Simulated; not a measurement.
# Dielectric response of CdO (001) films

Aim: the electronic and static ε of rocksalt CdO (001) from films of several thicknesses in a field.

Calculated with an electronic-structure code; plane-wave DFT, PBE, built-in PAW.

**1. The structure**

The cell holds 6 atoms: 3 Cd and 3 O. Cell: a = 3.323 Å, b = 3.323 Å, c = 22.700 Å, α = 90.0°, β = 90.0°, γ = 90.0°. It derives from CdO (rocksalt CdO). Vacuum lies along c.

**2. Relaxing the film, 6 atoms, units 3**

The structure is relaxed first, because levels and dipoles at a surface follow the positions of the outer atoms.

The input, input.yaml:

```yaml
crystal:
  lattice:
    - [3.32340187, 0.0, 0.0]
    - [0.0, 3.32340187, 0.0]
    - [0.0, 0.0, 22.7]
  atoms:
    - { symbol: Cd, position: [0.5, 0.5, 0.3964757709] }
    - { symbol: O, position: [0.0, 0.0, 0.3964757709] }
    - { symbol: Cd, position: [0.0, 0.0, 0.5] }
    - { symbol: O, position: [0.5, 0.5, 0.5] }
    - { symbol: Cd, position: [0.5, 0.5, 0.6035242291] }
    - { symbol: O, position: [0.0, 0.0, 0.6035242291] }
kpoints:
  mp_grid: { grid: [10, 10, 1] }
hamiltonian:
  xc: pbe
scf:
  occupations: { method: fermi_dirac, width: 0.03 }
  convergence: { dr2_threshold: 1.0e-09 }
efield:
  axis: 3
  dipole_correction: true
  ramp_position: 0.97
  ramp_width: 0.06
relax:
  f_tol: 0.003
  max_steps: 100
output:
  write_potential: true
  write_density: true
  volumetric_format: npy
```

Started as:

```
dft run input.yaml --threads 4 --pin off --max-ram 8192MiB --backend cpu --events-out ev --progress --plain --runs-dir out
```

Numbers of over 12 decimals in the logs are rounded to 6 here.

What it wrote:

```text
Engine: dft, aarch64-unknown-linux-gnu
Pseudopotentials: kind: paw
Pseudopotential: Cd, paw, valence charge 20, recommended cutoff 420 eV (normal), Cd.paw
Pseudopotential: O, paw, valence charge 6, recommended cutoff 420 eV (normal), O.paw
Functional definition: PBE
  parameter kappa = 0.804
  parameter beta = 0.066725
  exchange = pbe_x(kappa = kappa, mu = beta*pi^2/3)
  correlation = pbe_c(beta = beta)
Crystal: 6 atoms, lattice volume = 250.721 Å³
Basis set: ecut = 420 eV, 4947 PW (Γ), exchange–correlation on 48×48×320 points (8 copies of the dense FFT grid, shifted against one another)
Bands: 47, of which v1, the nominal top of the filled ones, is band 39 counted from 1 (38 counted from 0)
Symmetry: 8 space group operations
k-points: 21 of 100
Non-local potential: Cd, projectors of the file, l = 0: 3, l = 1: 2, l = 2: 2, l = 3: 1
Non-local potential: O, projectors of the file, l = 0: 2, l = 1: 2, l = 2: 1
PAW form: soft (Blöchl's): semilocal exchange-correlation on the pseudo side does not see the compensation charge
PAW one-centre angular grid: Cd, 590 points (default); XC on 64 Gauss nodes
PAW one-centre angular grid: O, 110 points (default); XC on 64 Gauss nodes
Initial density: superposition of atomic densities (neutral atoms: chi_scale 0, normalization atom), corrected by the library's trained network
Initial wavefunctions: pseudopotential atomic-orbital guess
Functional: x = pbe(κ = 0.804, μ = 0.219515), c = pbe(β = 0.066725)
SCF iter   1: F=—  HF=-26463.611502 eV  |F-HF|=—  |Δ(HF+E_count)|=         —  Δρ=1.30e-3  dr2=2.90e-3  ethr=1.77e-3  p=0.000 e·Å  D=2.29e-15 V/Å  ΔV_dip=-0.00 eV  dr2_dipole=4.38e-8  V_vac-E_F(+/−)=4.85/4.85 eV  ⟨swp⟩=8.3  Hψ=4313  notcnv=0  defer=3
efield: sawtooth ramp at fractional position 0.9700 (set: `efield.ramp_position`, or a place that a band, a saddle search or an elastic batch's reference lends), width 0.0600; the density the first Hamiltonian is built on has a dipole p = 0.000 e·Å; the dipole correction subtracts the counter field D = 2.29e-15 V/Å, which shifts the + side's vacuum level by -0.00 eV against the − side's; the planar-averaged density in the ramp window peaks in size at 1.0e-6 e/Å³
preconditioner: auto → LDOS  [insulator: Δε(μ)=0.504 eV  Ē_g=12.057 eV  σ=0.030 eV  W_gap=0.76  n_scr=52 (ndim 8)  ℏωp=17.2 eV  f_vac=0.650  D(μ)=0.54/eV (n_scr^D=4)  ε∞_Penn≈3.0  β→1.0]
SCF iter   2: F=—  HF=-26463.614929 eV  |F-HF|=—  |Δ(HF+E_count)|=   3.43e-3  Δρ=1.25e-3  dr2=5.11e-3  ethr=3.72e-6  p=0.000 e·Å  D=3.83e-5 V/Å  ΔV_dip=-0.00 eV  dr2_dipole=8.97e-8  V_vac-E_F(+/−)=4.69/4.69 eV  ⟨swp⟩=3.2  Hψ=2332  notcnv=0  defer=43
SCF iter   3: F=—  HF=-26463.613800 eV  |F-HF|=—  |Δ(HF+E_count)|=   1.13e-3  Δρ=4.90e-4  dr2=8.76e-4  ethr=3.72e-6  p=0.000 e·Å  D=3.70e-6 V/Å  ΔV_dip=-0.00 eV  dr2_dipole=5.21e-9  V_vac-E_F(+/−)=4.81/4.81 eV  ⟨swp⟩=2.0  Hψ=1615  notcnv=0  defer=43
SCF iter   4: F=—  HF=-26463.613612 eV  |F-HF|=—  |Δ(HF+E_count)|=   1.88e-4  Δρ=7.96e-5  dr2=1.16e-5  ethr=1.12e-6  p=0.000 e·Å  D=4.49e-6 V/Å  ΔV_dip=-0.00 eV  dr2_dipole=1.21e-9  V_vac-E_F(+/−)=4.78/4.78 eV  ⟨swp⟩=2.0  Hψ=1524  notcnv=0  defer=43
SCF iter   5: F=—  HF=-26463.613598 eV  |F-HF|=—  |Δ(HF+E_count)|=   1.44e-5  Δρ=1.47e-5  dr2=7.93e-7  ethr=1.49e-8  p=-0.000 e·Å  D=-1.15e-6 V/Å  ΔV_dip=0.00 eV  dr2_dipole=2.46e-12  V_vac-E_F(+/−)=4.78/4.78 eV  ⟨swp⟩=2.0  Hψ=1754  notcnv=0  defer=43
SCF iter   6: F=—  HF=-26463.613648 eV  |F-HF|=—  |Δ(HF+E_count)|=   5.09e-5  Δρ=6.40e-6  dr2=6.19e-8  ethr=1.02e-9  p=0.000 e·Å  D=1.13e-6 V/Å  ΔV_dip=-0.00 eV  dr2_dipole=3.29e-11  V_vac-E_F(+/−)=4.78/4.78 eV  ⟨swp⟩=2.0  Hψ=1537  notcnv=0  defer=43
SCF iter   7: F=—  HF=-26463.613649 eV  |F-HF|=—  |Δ(HF+E_count)|=   1.67e-7  Δρ=1.28e-6  dr2=1.71e-9  ethr=7.93e-11  p=-0.000 e·Å  D=-4.19e-7 V/Å  ΔV_dip=0.00 eV  dr2_dipole=1.57e-12  V_vac-E_F(+/−)=4.78/4.78 eV  ⟨swp⟩=2.0  Hψ=1504  notcnv=0  defer=43
SCF iter   8: F=-26463.613649 eV  HF=-26463.613649 eV  |F-HF|=1.07e-9  |Δ(HF+E_count)|=   5.98e-8  Δρ=2.77e-7  dr2=1.17e-10  ethr=1.28e-12  p=0.000 e·Å  D=5.77e-7 V/Å  ΔV_dip=-0.00 eV  dr2_dipole=3.73e-12  V_vac-E_F(+/−)=4.78/4.78 eV  ⟨swp⟩=7.6  Hψ=5388  notcnv=0
SCF 1 converged in 8 iterations: F = -26463.613649 eV  dr2 = 1.17e-10
  greatest PAW one-centre occupation: 1.000 electrons in one spin orbital (limit 2), on the Cd atom at site 2 (counted from 0), in its partial waves of l = 1
relax step   1: F+E_penalty+E_count = -26463.61364861 eV  Δ(F+E_penalty+E_count) = +0.000e0 eV  max|allowed force component| = 2.000e-1 eV/Å  Δτ_max = 0.0000 Å  (8 SCF iters, accepted)
Initial density: handed on by an earlier stage of this run
Initial wavefunctions: those handed on with the density
iter 1 solved again at ethr=1.57e-5 eV; its pass at ethr=3.10e-3 eV (dr2=1.23e-2 eV) is discarded
SCF iter   1: F=—  HF=-26463.633066 eV  |F-HF|=—  |Δ(HF+E_count)|=         —  Δρ=2.43e-3  dr2=1.31e-2  ethr=1.57e-5  p=0.000 e·Å  D=5.77e-7 V/Å  ΔV_dip=-0.00 eV  dr2_dipole=6.94e-12  V_vac-E_F(+/−)=4.75/4.75 eV  ⟨swp⟩=2.0  Hψ=3245  notcnv=0  defer=43
efield: sawtooth ramp at fractional position 0.9700 (set: `efield.ramp_position`, or a place that a band, a saddle search or an elastic batch's reference lends), width 0.0600; the density the first Hamiltonian is built on has a dipole p = 0.000 e·Å; the dipole correction subtracts the counter field D = 5.77e-7 V/Å, which shifts the + side's vacuum level by -0.00 eV against the − side's; the planar-averaged density in the ramp window peaks in size at 3.5e-6 e/Å³
preconditioner: auto → LDOS  [insulator: Δε(μ)=0.452 eV  Ē_g=11.953 eV  σ=0.030 eV  W_gap=0.74  n_scr=52 (ndim 8)  ℏωp=17.2 eV  f_vac=0.646  D(μ)=0.54/eV (n_scr^D=4)  ε∞_Penn≈3.1  β→1.0]
SCF iter   2: F=—  HF=-26463.636121 eV  |F-HF|=—  |Δ(HF+E_count)|=   3.06e-3  Δρ=1.72e-3  dr2=2.28e-2  ethr=1.57e-5  p=-0.000 e·Å  D=-1.63e-6 V/Å  ΔV_dip=0.00 eV  dr2_dipole=2.38e-11  V_vac-E_F(+/−)=4.98/4.98 eV  ⟨swp⟩=3.1  Hψ=1690  notcnv=0  defer=43
SCF iter   3: F=—  HF=-26463.630582 eV  |F-HF|=—  |Δ(HF+E_count)|=   5.54e-3  Δρ=4.21e-4  dr2=3.39e-4  ethr=1.57e-5  p=-0.000 e·Å  D=-4.26e-8 V/Å  ΔV_dip=0.00 eV  dr2_dipole=3.66e-13  V_vac-E_F(+/−)=4.78/4.78 eV  ⟨swp⟩=2.6  Hψ=1612  notcnv=0  defer=43
SCF iter   4: F=—  HF=-26463.630539 eV  |F-HF|=—  |Δ(HF+E_count)|=   4.38e-5  Δρ=9.60e-5  dr2=1.69e-5  ethr=4.35e-7  p=-0.000 e·Å  D=-1.81e-7 V/Å  ΔV_dip=0.00 eV  dr2_dipole=3.53e-16  V_vac-E_F(+/−)=4.80/4.80 eV  ⟨swp⟩=2.2  Hψ=1575  notcnv=0  defer=43
[...]
SCF iter   2: F=—  HF=-26463.634189 eV  |F-HF|=—  |Δ(HF+E_count)|=   7.23e-4  Δρ=8.54e-4  dr2=6.06e-3  ethr=4.31e-6  p=0.000 e·Å  D=6.66e-7 V/Å  ΔV_dip=-0.00 eV  dr2_dipole=2.72e-12  V_vac-E_F(+/−)=4.90/4.90 eV  ⟨swp⟩=2.2  Hψ=1831  notcnv=0  defer=43
SCF iter   3: F=—  HF=-26463.632965 eV  |F-HF|=—  |Δ(HF+E_count)|=   1.22e-3  Δρ=4.34e-4  dr2=8.82e-4  ethr=4.31e-6  p=0.000 e·Å  D=1.10e-7 V/Å  ΔV_dip=-0.00 eV  dr2_dipole=5.25e-14  V_vac-E_F(+/−)=4.77/4.77 eV  ⟨swp⟩=2.2  Hψ=1604  notcnv=0  defer=43
SCF iter   4: F=—  HF=-26463.632746 eV  |F-HF|=—  |Δ(HF+E_count)|=   2.19e-4  Δρ=4.51e-5  dr2=2.68e-5  ethr=1.13e-6  p=0.000 e·Å  D=1.90e-7 V/Å  ΔV_dip=-0.00 eV  dr2_dipole=1.60e-14  V_vac-E_F(+/−)=4.80/4.80 eV  ⟨swp⟩=2.0  Hψ=1517  notcnv=0  defer=43
SCF iter   5: F=—  HF=-26463.632757 eV  |F-HF|=—  |Δ(HF+E_count)|=   1.09e-5  Δρ=1.46e-5  dr2=5.76e-7  ethr=3.44e-8  p=0.000 e·Å  D=2.30e-7 V/Å  ΔV_dip=-0.00 eV  dr2_dipole=2.65e-14  V_vac-E_F(+/−)=4.81/4.81 eV  ⟨swp⟩=2.0  Hψ=1530  notcnv=0  defer=43
SCF iter   6: F=—  HF=-26463.632831 eV  |F-HF|=—  |Δ(HF+E_count)|=   7.47e-5  Δρ=4.48e-6  dr2=3.32e-8  ethr=7.38e-10  p=0.000 e·Å  D=2.20e-7 V/Å  ΔV_dip=-0.00 eV  dr2_dipole=1.40e-16  V_vac-E_F(+/−)=4.81/4.81 eV  ⟨swp⟩=2.0  Hψ=1530  notcnv=0  defer=43
SCF iter   7: F=-26463.632831 eV  HF=-26463.632831 eV  |F-HF|=8.04e-9  |Δ(HF+E_count)|=   9.18e-8  Δρ=1.02e-6  dr2=9.23e-10  ethr=1.28e-12  p=0.000 e·Å  D=2.09e-7 V/Å  ΔV_dip=-0.00 eV  dr2_dipole=2.77e-14  V_vac-E_F(+/−)=4.81/4.81 eV  ⟨swp⟩=6.9  Hψ=6160  notcnv=0
SCF 3 converged in 7 iterations: F = -26463.632831 eV  dr2 = 9.23e-10
relax step   3: F+E_penalty+E_count = -26463.63283137 eV  Δ(F+E_penalty+E_count) = -2.216e-3 eV  max|allowed force component| = 3.255e-3 eV/Å  Δτ_max = 0.0212 Å  (7 SCF iters, accepted)
[...]
relax step   4: F+E_penalty+E_count = -26463.63283585 eV  Δ(F+E_penalty+E_count) = -4.481e-6 eV  max|allowed force component| = 3.290e-3 eV/Å  Δτ_max = 0.0019 Å  (6 SCF iters, accepted)
SCF iter   1: F=—  HF=-26463.632771 eV  |F-HF|=—  |Δ(HF+E_count)|=         —  Δρ=3.22e-5  dr2=1.29e-6  ethr=2.51e-8  p=-0.000 e·Å  D=-7.56e-7 V/Å  ΔV_dip=0.00 eV  dr2_dipole=7.91e-12  V_vac-E_F(+/−)=4.81/4.81 eV  ⟨swp⟩=3.0  Hψ=2046  notcnv=0  defer=43
efield: sawtooth ramp at fractional position 0.9700 (set: `efield.ramp_position`, or a place that a band, a saddle search or an elastic batch's reference lends), width 0.0600; the density the first Hamiltonian is built on has a dipole p = -0.000 e·Å; the dipole correction subtracts the counter field D = -7.56e-7 V/Å, which shifts the + side's vacuum level by +0.00 eV against the − side's; the planar-averaged density in the ramp window peaks in size at 4.1e-6 e/Å³
preconditioner: auto → LDOS  [insulator: Δε(μ)=0.464 eV  Ē_g=11.971 eV  σ=0.030 eV  W_gap=0.75  n_scr=52 (ndim 8)  ℏωp=17.2 eV  f_vac=0.645  D(μ)=0.55/eV (n_scr^D=4)  ε∞_Penn≈3.1  β→1.0]
SCF iter   2: F=—  HF=-26463.632838 eV  |F-HF|=—  |Δ(HF+E_count)|=   6.78e-5  Δρ=1.38e-5  dr2=4.57e-7  ethr=1.66e-9  p=0.000 e·Å  D=9.75e-7 V/Å  ΔV_dip=-0.00 eV  dr2_dipole=8.49e-12  V_vac-E_F(+/−)=4.81/4.81 eV  ⟨swp⟩=2.0  Hψ=1912  notcnv=0  defer=43
SCF iter   3: F=—  HF=-26463.632838 eV  |F-HF|=—  |Δ(HF+E_count)|=   7.04e-8  Δρ=9.24e-6  dr2=3.70e-7  ethr=5.86e-10  p=-0.000 e·Å  D=-7.81e-7 V/Å  ΔV_dip=0.00 eV  dr2_dipole=7.51e-12  V_vac-E_F(+/−)=4.81/4.81 eV  ⟨swp⟩=2.0  Hψ=1742  notcnv=0  defer=43
SCF iter   4: F=—  HF=-26463.632838 eV  |F-HF|=—  |Δ(HF+E_count)|=   7.93e-8  Δρ=2.90e-6  dr2=2.56e-8  ethr=4.75e-10  p=-0.000 e·Å  D=-1.74e-7 V/Å  ΔV_dip=0.00 eV  dr2_dipole=4.34e-13  V_vac-E_F(+/−)=4.81/4.81 eV  ⟨swp⟩=2.1  Hψ=1399  notcnv=0  defer=43
SCF iter   5: F=—  HF=-26463.632838 eV  |F-HF|=—  |Δ(HF+E_count)|=   2.17e-9  Δρ=7.11e-7  dr2=1.68e-9  ethr=3.29e-11  p=-0.000 e·Å  D=-1.86e-8 V/Å  ΔV_dip=0.00 eV  dr2_dipole=1.29e-13  V_vac-E_F(+/−)=4.81/4.81 eV  ⟨swp⟩=2.0  Hψ=1424  notcnv=0  defer=43
SCF iter   6: F=-26463.632838 eV  HF=-26463.632838 eV  |F-HF|=1.02e-10  |Δ(HF+E_count)|=  2.29e-10  Δρ=1.28e-7  dr2=5.45e-11  ethr=1.28e-12  p=0.000 e·Å  D=5.56e-8 V/Å  ΔV_dip=-0.00 eV  dr2_dipole=9.25e-16  V_vac-E_F(+/−)=4.81/4.81 eV  ⟨swp⟩=7.0  Hψ=5170  notcnv=0
SCF 5 converged in 6 iterations: F = -26463.632838 eV  dr2 = 5.45e-11
relax step   5: F+E_penalty+E_count = -26463.63283838 eV  Δ(F+E_penalty+E_count) = -2.533e-6 eV  max|allowed force component| = 2.465e-4 eV/Å  Δτ_max = 0.0008 Å  (6 SCF iters, accepted)
NSCF: frozen V_eff on 21 k-points
the band table was solved once a step of the walk had ended and its energy, with any forces and stress, was formed, with the checks that follow a solve (4895 applications of the Hamiltonian). They found nothing against the state; the energy, forces and stress were not computed again (output.eigenvalues in the input reference)
WARN: The output density's exchange-correlation potential varies sharply where the density is thin. Do not read a vacuum level from v_tot or v_xc, or from such a field of the output density. On a cell that repeats whose density bears no net charge and no dipole along the vacuum's axis use v_es (v_loc + v_h of the components); under efield.dipole_correction with no amplitude use v_es + v_field, which holds any externa [...]
SCF converged after 6 iterations
Free energy (F): -26463.632838 eV
Harris-Foulkes:  -26463.632838 eV  (|F-HF|=1.02e-10)
Internal energy: -26463.631145 eV  (E = F + TS)
E sigma→0 (E₀):  -26463.631992 eV
Entropy (-TS):   -0.001693 eV (-0.282 meV/atom)
Fermi energy:    0.645241 eV
Dipole field:    D = 0.000000 V/Å  (p = 0.000000 e·Å, saw-weighted, corrected)
Work function:   Φ+ = 4.8069 eV   Φ− = 4.8069 eV
Levels:          The Fermi level and band energies are counted from a zero that moves with the ramp; work functions are not
--- Per-component energies (eV) ---
  E_band       = -2006.107987
  E_kinetic    = 2033.096090
  E_local      = -100642.101034  (includes V_loc(G=0)·N_el)
  E_nonlocal   = 250.520700
  E_hartree    = 49515.080070
  E_xc         = -748.271487
  E_vxc        = -942.909312  (∫ρ·V_xc dr)
  E_paw        = -12728.104029  (= ΣΔE_a)
  E_vpaw       = -1734.880154  (= ΣTr[D̂ρ^β])
  E_aug_tail   = 0.007088  (compensation charges beyond the density's cutoff)
  E_efield     = 0.000000  (sawtooth field / dipole correction)
  E_vefield    = -0.000000  (∫n·V_field dr)
  E_ewald      = 35856.141456
  E_smearing   = -0.001693  (= −TS)
  E_closure    = -0.000000  (closes the sum)
  Σ components = -26463.632838   (vs F -26463.632838, Δ=0.00e0)
--- Forces (eV/Å), atoms counted from 1 ---
  atom   1  Cd     0.00000000     0.00000000    -0.00020527
  atom   2  O      0.00000000     0.00000000     0.00024650
  atom   3  Cd    -0.00000000     0.00000000     0.00000226
  atom   4  O      0.00000000     0.00000000    -0.00000070
  atom   5  Cd    -0.00000000     0.00000000     0.00020275
  atom   6  O      0.00000000     0.00000000    -0.00024552
  max |Σ_I F_I| component: 5.62e-9 eV/Å
--- Band table (eV; the first three rows and the last of 21) ---
  k-point 0: bands = [... 35 lower, -1.0068, -1.0068, -0.7832, -0.7832, 0.4492, 1.9563, 3.8897, 5.1451, ... 4 higher]
  k-point 1: bands = [... 35 lower, -0.8463, -0.8362, -0.6338, -0.5733, 1.0764, 2.1772, 4.0408, 5.3052, ... 4 higher]
  k-point 2: bands = [... 35 lower, -0.5024, -0.4365, -0.3012, -0.2564, 2.1501, 2.7600, 4.3931, 5.7754, ... 4 higher]
  k-point 20: bands = [... 35 lower, -1.9040, -1.4392, -0.8903, -0.7843, 3.8363, 4.4355, 5.3958, 9.0814, ... 4 higher]
--- Relaxed structure (5 steps of the walk, 5 accepted, 0 SCFs on fresh bases) ---
  F+E_penalty+E_count = -26463.63283838 eV   max|allowed force component| = 2.465e-4 eV/Å
  atoms:
    - { symbol: Cd, position: [0.5, 0.5, 0.394175] }
    - { symbol: O, position: [0, 0.0, 0.393671] }
    - { symbol: Cd, position: [0, 0.0, 0.500000] }
    - { symbol: O, position: [0.5, 0.5, 0.500000] }
    - { symbol: Cd, position: [0.5, 0.5, 0.605825] }
    - { symbol: O, position: [0, 0.0, 0.606329] }
```

It took 17 s on 4 threads of Arm Neoverse V2, shared host; peak memory 0.61 GiB; 67 s of CPU time.

Step by step:

```
step  energy less that of the first step (eV)  largest force component (eV/Å)
   1                                   0.0000                          0.2000
   2                                  -0.0170                          0.0642
   3                                  -0.0192                          0.0033
   4                                  -0.0192                          0.0033
   5                                  -0.0192                          0.0002
```

Forces are held to the 8 operations that the run works with; a distortion that breaks them can't arise in this run.

The atoms that moved most (Å):

```
atom     dx     dy      dz  length
  O2  0.000  0.000  -0.064   0.064
  O6  0.000  0.000   0.064   0.064
 Cd5  0.000  0.000   0.052   0.052
 Cd1  0.000  0.000  -0.052   0.052
```

The relaxed structure:

```xyz
6
Lattice="3.3234 0.0000 0.0000 0.0000 3.3234 0.0000 0.0000 0.0000 22.7000" Properties=species:S:1:pos:R:3
Cd    1.6617    1.6617    8.9478
O     0.0000    0.0000    8.9363
Cd    0.0000    0.0000   11.3500
O     1.6617    1.6617   11.3500
Cd    1.6617    1.6617   13.7522
O     0.0000    0.0000   13.7637
```

This step gave:

```yaml
energy_at_zero_smearing: -26463.6320 eV
work_function_upper_face: 4.807 eV
dipole_along_the_normal: 2.64e-8 e·Å
```

Running mean over 2.35 Å of the planar mean; the ramp of the sawtooth is left out. Table of electron's electrostatic potential energy less the Fermi level by z:

z (Å), electron's electrostatic potential energy less the Fermi level (eV) and a bar from the least value:
```
        3       4.81 ##############################
        4       4.81 ##############################
        5       4.80 ##############################
        6       4.77 ##############################
        7       4.13 ############################
        8      -0.89 ##########
        9      -3.54 
       10      -3.37 #
       11      -3.55 
       12      -3.46 
       13      -3.47 
       14      -3.30 #
       15       0.99 ################
       16       4.54 #############################
       17       4.79 ##############################
       18       4.81 ##############################
       19       4.81 ##############################
```

The relaxation took 5 steps and lowered the energy by 0.019 eV; the largest force on the free atoms ends at 2.5e-4 eV/Å.

The work function of the upper face is 4.81 eV.

[end of part 1 of 5]

[Logs are printed without paths, hosts, clocks, repeated set-up lines and the standing remarks that a program may print on its own settings, such as how far it seeks lower states.]

[Hosts, paths, dates, database ids (printed as entryN), source tags and the programs' standing remarks are cut or masked in the printed files.]

[Maps of the electrostatic potential energy from the program leave out the sawtooth potential of an applied field or a dipole correction, so their vacuum need not be flat; planar profiles and work functions include it.]
